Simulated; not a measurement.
# How the conductance of NiSi2/Si/NiSi2 changes with thickness, part 3 of 6

How fast does the current through NiSi2/Si/NiSi2 fall with each added layer? Both electrodes are NiSi2 fluorite(111); the barrier is Si diamond(111) (whole bilayers). In the first transport cell, after relaxation, the nearest pair of electrode and barrier is Si–Si at 2.36 Å, along the normal, at the lower face and Si–Si at 2.36 Å, along the normal, at the upper one. All share a net of side 3.84 Å, which strains the lower electrode by +0.0 % and the barrier by -0.7 %, against typed lattice constants near PBE's. The first steps treat the bulk electrodes alone.

PBE DFT, plane waves, PAW files (the session's first sound run).

So far. Step 3 (Relaxation): The largest force component on a free atom ends at 0.030 eV/Å. The work functions of the outer faces are 5.36 and 5.36 eV.

## 4. The open system: T(E)

This step: PBE DFT, plane waves, PAW files; ballistic transmission by layer matching between semi-infinite leads.

System of this step: NiSi2/Si/NiSi2. The cell holds 56 atoms: 40 Si and 16 Ni. Its edges and angles: a = 3.840 Å, b = 3.840 Å, c = 76.585 Å, α = 90.0°, β = 90.0°, γ = 120.0°. Regions: left electrode, 25 atoms (17 Si and 8 Ni); barrier, 6 atoms (6 Si); right electrode, 25 atoms (17 Si and 8 Ni). Vacuum lies along c.

The relaxed core is set between ideal electrode layers (this cell holds 6 atomic planes between the electrodes; where that differs from the relaxed slab, whole periods were copied in or cut out without a new relaxation), which the solver continues as semi-infinite leads. A wide energy window on a coarse mesh (12×12) shows where the Fermi level lies against the barrier's bands; the projected density of states shows how far the metals' states reach in.

input.yaml

```yaml
crystal:
  lattice:
    - [3.84, 0.0, 0.0]
    - [-1.92, 3.3255375505, 0.0]
    - [0.0, 0.0, 76.584780658]
  atoms:
    - { symbol: Si, position: [0.0, 0.0, 0.0914019723] }
    - { symbol: Si, position: [0.66666667, 0.33333333, 0.1117939779] }
    - { symbol: Ni, position: [0.0, 0.0, 0.1222466372] }
    - { symbol: Si, position: [0.33333333, 0.66666667, 0.1326992965] }
    - { symbol: Si, position: [0.0, 0.0, 0.1530913021] }
    - { symbol: Ni, position: [0.33333333, 0.66666667, 0.1635439614] }
    - { symbol: Si, position: [0.66666667, 0.33333333, 0.1739966207] }
    - { symbol: Si, position: [0.33333333, 0.66666667, 0.1943886263] }
    - { symbol: Ni, position: [0.66666667, 0.33333333, 0.2048412856] }
    - { symbol: Si, position: [0.0, 0.0, 0.2152939449] }
    - { symbol: Si, position: [0.66666667, 0.33333333, 0.2356859505] }
    - { symbol: Ni, position: [0.0, 0.0, 0.2461386098] }
    - { symbol: Si, position: [0.33333333, 0.66666667, 0.2565912691] }
    - { symbol: Si, position: [0.0, 0.0, 0.2769832747] }
    - { symbol: Ni, position: [0.33333333, 0.66666667, 0.287435934] }
    - { symbol: Si, position: [0.66666667, 0.33333333, 0.2978885934] }
    - { symbol: Si, position: [0.33333333, 0.66666667, 0.318280599] }
    - { symbol: Ni, position: [0.66666667, 0.33333333, 0.3287332583] }
    - { symbol: Si, position: [0.0, 0.0, 0.3391859176] }
    - { symbol: Si, position: [0.66666667, 0.33333333, 0.3595779232] }
    - { symbol: Ni, position: [0.0, 0.0, 0.3700305825] }
    - { symbol: Si, position: [0.33333333, 0.66666667, 0.3804832418] }
    - { symbol: Si, position: [0.0, 0.0, 0.4008752474] }
    - { symbol: Ni, position: [0.33333333, 0.66666667, 0.4113279067] }
    - { symbol: Si, position: [0.66666667, 0.33333333, 0.4226197239] }
    - { symbol: Si, position: [0.66666667, 0.33333333, 0.4534185661] }
    - { symbol: Si, position: [0.0, 0.0, 0.4637775089] }
    - { symbol: Si, position: [0.0, 0.0, 0.4947680638] }
    - { symbol: Si, position: [0.33333333, 0.66666667, 0.5052318486] }
    - { symbol: Si, position: [0.33333333, 0.66666667, 0.5362223999] }
    - { symbol: Si, position: [0.66666667, 0.33333333, 0.5465813788] }
    - { symbol: Si, position: [0.66666667, 0.33333333, 0.5773802498] }
    - { symbol: Ni, position: [0.0, 0.0, 0.5886720933] }
    - { symbol: Si, position: [0.33333333, 0.66666667, 0.5991247526] }
    - { symbol: Si, position: [0.0, 0.0, 0.6195167582] }
    - { symbol: Ni, position: [0.33333333, 0.66666667, 0.6299694175] }
    - { symbol: Si, position: [0.66666667, 0.33333333, 0.6404220768] }
    - { symbol: Si, position: [0.33333333, 0.66666667, 0.6608140824] }
    - { symbol: Ni, position: [0.66666667, 0.33333333, 0.6712667417] }
    - { symbol: Si, position: [0.0, 0.0, 0.681719401] }
    - { symbol: Si, position: [0.66666667, 0.33333333, 0.7021114066] }
    - { symbol: Ni, position: [0.0, 0.0, 0.712564066] }
    - { symbol: Si, position: [0.33333333, 0.66666667, 0.7230167253] }
    - { symbol: Si, position: [0.0, 0.0, 0.7434087309] }
    - { symbol: Ni, position: [0.33333333, 0.66666667, 0.7538613902] }
    - { symbol: Si, position: [0.66666667, 0.33333333, 0.7643140495] }
    - { symbol: Si, position: [0.33333333, 0.66666667, 0.7847060551] }
    - { symbol: Ni, position: [0.66666667, 0.33333333, 0.7951587144] }
    - { symbol: Si, position: [0.0, 0.0, 0.8056113737] }
    - { symbol: Si, position: [0.66666667, 0.33333333, 0.8260033793] }
    - { symbol: Ni, position: [0.0, 0.0, 0.8364560386] }
    - { symbol: Si, position: [0.33333333, 0.66666667, 0.8469086979] }
    - { symbol: Si, position: [0.0, 0.0, 0.8673007035] }
    - { symbol: Ni, position: [0.33333333, 0.66666667, 0.8777533628] }
    - { symbol: Si, position: [0.66666667, 0.33333333, 0.8882060221] }
    - { symbol: Si, position: [0.33333333, 0.66666667, 0.9085980277] }
kpoints:
  mp_grid: { grid: [8, 8, 1] }
scf:
  occupations: { method: fermi_dirac, width: 0.1 }
  max_iter: 150
hamiltonian:
  xc: pbe
output:
  transmission:
    kmesh: [12, 12]
    e_range: [-2, 3]
    de: 0.1
    leads: [[10, 13], [42, 45]]
  dos: { projected: true, e_range: [-6, 5], de: 0.05 }
  write_potential: true
  write_density: true
  volumetric_format: npy
  elf: true
```

The run is started by

```
dft run input.yaml --threads 8 --pin off --max-ram 24576MiB --backend cpu --events-out ev --progress --plain --runs-dir out
```

Numbers of over 12 decimals in the logs are rounded to 6 here.

The program printed:

```text
Warning: the atoms were moved onto the symmetric positions of the space group found under crystal.symmetry.tolerance 1.0e-5 (fractional; no operation is sought that the atoms, as they stand in a round, miss by more than twice it, and no atom is moved by as much as it), and the run uses the moved positions. Before a round's move an operation carried an atom to 6.27e-6 Å from where it should land, the largest such dist [...]
[...]
Crystal: 56 atoms, lattice volume = 977.993 Å³
Basis set: ecut = 420 eV, 19059 PW (Γ)
Bands: 280, of which v1, the nominal top of the filled ones, is band 224 counted from 1 (223 counted from 0)
Symmetry: 12 space group operations
[...]
k-points: 10 of 64
[...]
SCF iter   1: F=—  HF=-118882.086469 eV  |F-HF|=—  |Δ(HF+E_count)|=         —  Δρ=1.20e-2  dr2=1.63e1  ethr=1.77e-3  ⟨swp⟩=8.4  Hψ=13832  notcnv=0  defer=114
[...]
SCF iter  11: F=-118881.843615 eV  HF=-118881.843615 eV  |F-HF|=6.57e-8  |Δ(HF+E_count)|=  4.37e-10  Δρ=1.83e-6  dr2=7.51e-8  ethr=2.23e-11  ⟨swp⟩=16.8  Hψ=12972  notcnv=0
SCF 1 converged in 11 iterations: F = -118881.843615 eV  dr2 = 7.51e-8
[...]
transmission: 151 of 1482 steps passed
transmission: 307 of 1482 steps passed
[...]
transmission: 1482 of 1482 steps passed
WARN: The output density's exchange-correlation potential varies sharply where the density is thin. Do not read a vacuum level from v_tot or v_xc, or from such a field of the output density. On a cell that repeats whose density bears no net charge and no dipole along the vacuum's axis use v_es (v_loc + v_h of the components); under efield.dipole_correction with no amplitude use v_es + v_field, which holds any externa [...]
SCF converged after 11 iterations
Free energy (F): -118881.843615 eV
[...]
Internal energy: -118881.334466 eV  (E = F + TS)
E sigma→0 (E₀):  -118881.589040 eV
Entropy (-TS):   -0.509148 eV (-9.092 meV/atom)
Fermi energy:    8.614815 eV
[...]
--- Band table (eV; the first three rows and the last of 10) ---
  k-point 0: bands = [... 220 lower, 9.6934, 9.8374, 9.8552, 9.8552, 9.8592, 9.8592, 9.8856, 10.0449, ... 52 higher]
  k-point 1: bands = [... 220 lower, 9.2586, 9.3668, 9.3889, 9.4467, 9.4521, 9.5053, 9.5196, 9.6121, ... 52 higher]
  k-point 2: bands = [... 220 lower, 8.4341, 8.4952, 8.5275, 8.6155, 8.6664, 8.7575, 8.7671, 8.8554, ... 52 higher]
  k-point 9: bands = [... 220 lower, 6.9692, 7.3056, 7.3056, 7.5572, 7.6670, 8.0320, 8.0320, 8.9950, ... 52 higher]
--- Transmission ---
  basis      : 109 plane waves across, 78 finite elements along
  points     : 19, standing for a mesh of 12 x 12
  energies   : 51 from -2.000000 to 3.000000 eV about the Fermi level, 0.100000 eV apart; the leads are filled to 0.000000 eV, and channels, transmission and decay are at 0.000000 eV
  crystal 0  : Si2Ni1, at the sites [10, 13], period 3.1627 Å, over 25.30 Å; its Hamiltonian steps by up to 9.0 meV
    offset         : up to 0.0000 Å between an atom of the period and one for which it stands
    channels       : 1.159722e0 a spin
    conductance    : none, the energies end too early or step too widely for 300 K: set another output.transmission.e_range or a lower de, or, where they end at an eighth of basis.ecutwfc, a higher one
    slowest decay  : 0.0804 /Å at (0.2500, 0.1667)
[...]
channels       : 1.159722e0 a spin
[...]
slowest decay  : 0.0804 /Å at (0.2500, 0.1667)
  junction   : crystal 0 to crystal 1, 20.43 to 56.15 Å
    transmission   : 1.000418e-1 a spin
[...]
```

It took 2.5 min on 8 threads of Arm Neoverse V2, shared host; peak memory 12 GiB; 18 min of CPU time.

Numbers from this step:

```
free energy                                         : -118881.8436 eV
Fermi energy                                        : 8.615 eV
level to which the leads are filled                 : 0 eV from the Fermi level
transmission at the Fermi level (a spin, zone mean) : 0.1000
channels of the lower lead                          : 1.160
channels of the upper lead                          : 1.160
potential step in the lower lead                    : 9 meV
potential step in the upper lead                    : 9 meV
```

One spin. The transmission, zone mean by energy, zero at the Fermi level:

energy (eV), transmission, zone mean and a bar:
```
    -2.00       0.83 #################
    -1.80       0.50 #########
    -1.50       0.32 ######
    -1.30       0.18 ##
    -1.00       0.16 ##
    -0.80       0.12 #
    -0.60       0.09 #
    -0.30       0.06 
    -0.10       0.11 #
     0.00       0.10 #
     0.10       0.11 #
     0.40       0.11 #
     0.60       0.08 
     0.90       0.22 ###
     1.10       0.29 #####
     1.30       0.45 ########
     1.40       0.53 ##########
     1.60       0.38 #######
     1.80       0.32 ######
     2.00       0.46 #########
     2.30       1.21 #########################
     2.50       1.28 ##########################
     2.60       1.45 ##############################
     2.80       1.31 ###########################
     3.00       1.30 ###########################
```

One spin. Table of open channels, zone mean, lower lead = upper lead by energy, zero at the Fermi level:

| energy (eV) | open channels, zone mean, lower lead = upper lead |
| --- | --- |
| -2.00 | 1.88 |
| -1.90 | 1.84 |
| -1.70 | 1.84 |
| -1.60 | 1.72 |
| -1.50 | 1.59 |
| -1.30 | 1.31 |
| -1.20 | 1.40 |
| -1.10 | 1.19 |
| -0.90 | 1.02 |
| -0.80 | 1.02 |
| -0.60 | 0.854 |
| -0.50 | 0.688 |
| -0.40 | 0.681 |
| -0.20 | 0.910 |
| -0.10 | 1.03 |
| 0.00 | 1.16 |
| 0.20 | 1.16 |
| 0.30 | 1.41 |
| 0.40 | 1.37 |
| 0.60 | 1.63 |
| 0.70 | 1.76 |
| 0.80 | 1.80 |
| 1.00 | 2.01 |
| 1.10 | 2.13 |
| 1.20 | 1.92 |
| 1.40 | 1.55 |
| 1.50 | 1.40 |
| 1.60 | 1.03 |
| 1.80 | 0.674 |
| 1.90 | 0.854 |
| 2.10 | 2.45 |
| 2.20 | 2.70 |
| 2.30 | 2.92 |
| 2.50 | 2.81 |
| 2.60 | 3.17 |
| 2.70 | 3.12 |
| 2.90 | 2.96 |
| 3.00 | 2.75 |

Transmission over k1 and k2. At 0.0000 eV from the Fermi level; zeros and values more than six decades under the largest are shown at that floor.

log10 of the mean of each cell; the least values stand at a floor. Values, 12 rows by 12 columns:
```
-2.4 -2.2 -2.1 -6.0 -6.0 -2.1 -2.2 -2.4 -3.4 -6.0 -6.0 -3.4
-4.3 -2.1 -1.0 -0.9 -1.4 -0.9 -1.0 -2.1 -4.3 -6.0 -6.0 -6.0
-6.0 -6.0 -0.9 -0.6 -0.7 -0.7 -0.6 -0.9 -6.0 -6.0 -6.0 -6.0
-4.3 -6.0 -1.4 -0.7 -0.5 -4.1 -0.5 -0.7 -1.4 -6.0 -4.3 -3.4
-2.4 -2.1 -0.9 -0.7 -4.1  0.0  0.0 -4.1 -0.7 -0.9 -2.1 -2.4
-2.3 -2.2 -1.0 -0.6 -0.5  0.0 -2.9  0.0 -0.5 -0.6 -1.0 -2.2
-2.4 -2.4 -2.1 -0.9 -0.7 -4.1  0.0  0.0 -4.1 -0.7 -0.9 -2.1
-4.3 -3.4 -4.3 -6.0 -1.4 -0.7 -0.5 -4.1 -0.5 -0.7 -1.4 -6.0
-6.0 -6.0 -6.0 -6.0 -6.0 -0.9 -0.6 -0.7 -0.7 -0.6 -0.9 -6.0
-4.3 -6.0 -6.0 -6.0 -4.3 -2.1 -1.0 -0.9 -1.4 -0.9 -1.0 -2.1
-2.4 -3.4 -6.0 -6.0 -3.4 -2.4 -2.2 -2.1 -6.0 -6.0 -2.1 -2.2
-2.3 -2.4 -4.3 -6.0 -4.3 -2.4 -2.3 -2.4 -4.3 -6.0 -4.3 -2.4
```
Columns: k1 (b1) from -0.5 to 0.417; rows upwards: k2 (b2) from -0.5 to 0.417.

Open channels of the lower lead over k1 and k2. At 0.0000 eV from the Fermi level.

Values, 12 rows by 12 columns:
```
1.00 1.00 1.00 0.00 0.00 1.00 1.00 1.00 1.00 0.00 0.00 1.00
1.00 1.00 1.00 2.00 1.00 2.00 1.00 1.00 1.00 0.00 0.00 0.00
0.00 0.00 2.00 3.00 2.00 2.00 3.00 2.00 0.00 0.00 0.00 0.00
1.00 0.00 1.00 2.00 3.00 1.00 3.00 2.00 1.00 0.00 1.00 1.00
1.00 1.00 2.00 2.00 1.00 2.00 2.00 1.00 2.00 2.00 1.00 1.00
1.00 1.00 1.00 3.00 3.00 2.00 2.00 2.00 3.00 3.00 1.00 1.00
1.00 1.00 1.00 2.00 2.00 1.00 2.00 2.00 1.00 2.00 2.00 1.00
1.00 1.00 1.00 0.00 1.00 2.00 3.00 1.00 3.00 2.00 1.00 0.00
0.00 0.00 0.00 0.00 0.00 2.00 3.00 2.00 2.00 3.00 2.00 0.00
1.00 0.00 0.00 0.00 1.00 1.00 1.00 2.00 1.00 2.00 1.00 1.00
1.00 1.00 0.00 0.00 1.00 1.00 1.00 1.00 0.00 0.00 1.00 1.00
1.00 1.00 1.00 0.00 1.00 1.00 1.00 1.00 1.00 0.00 1.00 1.00
```
Columns: k1 (b1) from -0.5 to 0.417; rows upwards: k2 (b2) from -0.5 to 0.417.

Projected DOS an atom over height of the atomic layer and energy from the Fermi level. Layers: Si Si Ni Si Si Ni Si Si Ni Si Si Ni Si Si Ni Si Si Ni Si Si Ni Si Si Ni Si Si Si Si Si Si Si Si Ni Si Si Ni Si Si Ni Si Si Ni Si Si Ni Si Si Ni Si Si Ni Si Si Ni Si Si; projections on atoms miss part of the total, and the computed bands can run out at the top of the range; a column is the mean of 4 neighbouring layers, the last of those left over.

Values in states/eV, 22 rows by 14 columns, each cell a mean:
```
0.10 0.08 0.07 0.08 0.08 0.08 0.10 0.10 0.08 0.08 0.08 0.07 0.08 0.10
0.30 0.26 0.24 0.27 0.27 0.26 0.31 0.31 0.26 0.27 0.27 0.24 0.26 0.30
0.37 0.36 0.31 0.34 0.34 0.31 0.46 0.46 0.31 0.34 0.34 0.31 0.36 0.37
0.42 0.41 0.31 0.39 0.39 0.37 0.58 0.58 0.37 0.39 0.39 0.31 0.41 0.42
0.45 0.46 0.38 0.42 0.45 0.41 0.59 0.59 0.41 0.45 0.42 0.38 0.46 0.45
0.42 0.47 0.50 0.54 0.51 0.36 0.54 0.54 0.36 0.51 0.54 0.50 0.47 0.42
0.47 0.30 0.23 0.24 0.21 0.24 0.37 0.37 0.24 0.21 0.24 0.23 0.30 0.47
0.48 0.38 0.34 0.38 0.43 0.35 0.30 0.30 0.35 0.43 0.38 0.34 0.38 0.48
0.34 0.41 0.41 0.46 0.42 0.34 0.19 0.19 0.34 0.42 0.46 0.41 0.41 0.34
0.36 0.32 0.32 0.31 0.31 0.24 0.12 0.12 0.24 0.31 0.31 0.32 0.32 0.36
0.27 0.18 0.23 0.22 0.21 0.23 0.17 0.17 0.23 0.21 0.22 0.23 0.18 0.27
0.29 0.18 0.18 0.18 0.20 0.39 0.32 0.32 0.39 0.20 0.18 0.18 0.18 0.29
0.63 0.39 0.32 0.31 0.30 0.50 0.37 0.37 0.50 0.30 0.31 0.32 0.39 0.63
0.78 0.47 0.55 0.49 0.49 0.87 0.55 0.55 0.87 0.49 0.49 0.55 0.47 0.78
0.67 0.59 0.88 0.62 0.59 1.44 0.65 0.65 1.44 0.59 0.62 0.88 0.59 0.67
0.93 0.78 1.27 0.75 0.77 2.08 0.61 0.61 2.08 0.77 0.75 1.27 0.78 0.93
1.45 1.54 2.90 1.55 1.55 1.90 0.60 0.60 1.90 1.55 1.55 2.90 1.54 1.45
0.77 0.76 1.19 0.76 0.77 0.99 0.57 0.57 0.99 0.77 0.76 1.19 0.76 0.77
0.74 0.71 0.97 0.70 0.72 1.06 0.40 0.40 1.06 0.72 0.70 0.97 0.71 0.74
0.67 1.08 1.35 1.06 1.05 0.92 0.25 0.25 0.92 1.05 1.06 1.35 1.08 0.67
0.37 0.57 0.66 0.59 0.58 0.39 0.18 0.18 0.39 0.58 0.59 0.66 0.57 0.37
0.28 0.35 0.35 0.37 0.35 0.28 0.23 0.23 0.28 0.35 0.37 0.35 0.35 0.28
```
Columns: height of the atomic layer (Å) from 8.77 to 67.8 (not evenly spaced); rows upwards: energy from the Fermi level (eV) from -6 to 5.

ELF in the ca plane at fractional y = 0.000, with atoms of Si and Ni within 0.2 Å of it. It is the smooth field of the valence electrons, not physical close to the nuclei.

Ten even steps from '0' (0.00) to '9' (0.98), each cell a mean:
```
00000000014799998546523542266333531000024433
00000000002589998666422222356556642100125665
00000000000247888765543223445566544322345566
00000000000012344444555555433343455555554344
00000000000000011234445565432222356666664322
00000000000000122334455565433333356656664333
00000000000124676655554444444455445433454455
00000000001468998766532222355667643211235676
00000000013689998556522332366335641000024643
00000000014799998636523652266342431000014324
```
Columns run along c (16.0 Å, from fractional 0.01 to 0.22 of the cell), rows up along a (3.8 Å). Atoms in or near the plane, at fractional coordinates: Si at (0.09, 0.00), Ni at (0.12, 0.00), Si at (0.15, 0.00), Si at (0.22, 0.00).

Electrostatic potential energy in the ca plane at fractional y = 0.000, with atoms of Si and Ni within 0.2 Å of it. With pseudopotentials it is smooth inside the atoms' cores, unlike the true potential.

Ten even steps from '0' (-50 eV) to '9' (12 eV), each cell a mean:
```
87200489999999999999961005883002799999998400
98644799999999999999985358987446899999998754
99888999999999999999999889999888999999999888
99999999999999999999999999999999999999989999
99999889999988889999989998899999888898888999
99999989999988899999999998899999888899888999
99999999999999999999999999999999999999999999
99877899999999999999998778998778899999999876
87412589999999999999973126885214799999998521
86100379999999999999960004872001699999997300
```
Columns run along c (16.0 Å, from fractional 0.48 to 0.69 of the cell; values clipped at the 3rd and 97th percentile), rows up along a (3.8 Å). Atoms in or near the plane, at fractional coordinates: Si at (0.49, 0.00), Ni at (0.59, 0.00), Si at (0.62, 0.00), Si at (0.68, 0.00).

Valence density in the ca plane at fractional y = 0.000, with atoms of Si and Ni within 0.2 Å of it. It is the smooth field of the valence electrons, not physical close to the nuclei.

Values in e/Å³, 6 rows by 16 columns, each cell a mean:
```
 0  0  0  0  0  0  0  0 12  1  0  0  0  0  0  0
 0  0  0  0  0  0  0  0  1  0  0  0  0  0  0  0
 0  0  0  0  0  0  0  0  0  0  0  0  0  0  0  0
 0  0  0  0  0  0  0  0  0  0  0  0  0  0  0  0
 0  0  0  0  0  0  0  0  1  0  0  0  0  0  0  0
 0  0  0  0  0  0  0  0 21  2  0  0  0  0  0  0
```
Columns run along c (16.0 Å, from fractional 0.48 to 0.69 of the cell), rows up along a (3.8 Å). Atoms in or near the plane, at fractional coordinates: Si at (0.49, 0.00), Ni at (0.59, 0.00), Si at (0.62, 0.00), Si at (0.68, 0.00).

At the Fermi level the transmission is 0.10, as a zone mean for one spin on this coarse mesh. At the Fermi level the layers of this cell's barrier hold from 0.057 to 0.12 states an eV and atom: none is empty there, through tails of the electrodes' states or through bands of its own. In the worse lead the potential repeats within 9 meV, which the program lets pass.

(Part 3 of 6 ends here.)

[Logs are printed without paths, hosts, clocks, repeated set-up lines and the standing remarks that a program may print on its own settings, such as how far it seeks lower states.]

[Hosts, paths, dates, database ids (printed as entryN), source tags and the programs' standing remarks are cut or masked in the printed files.]
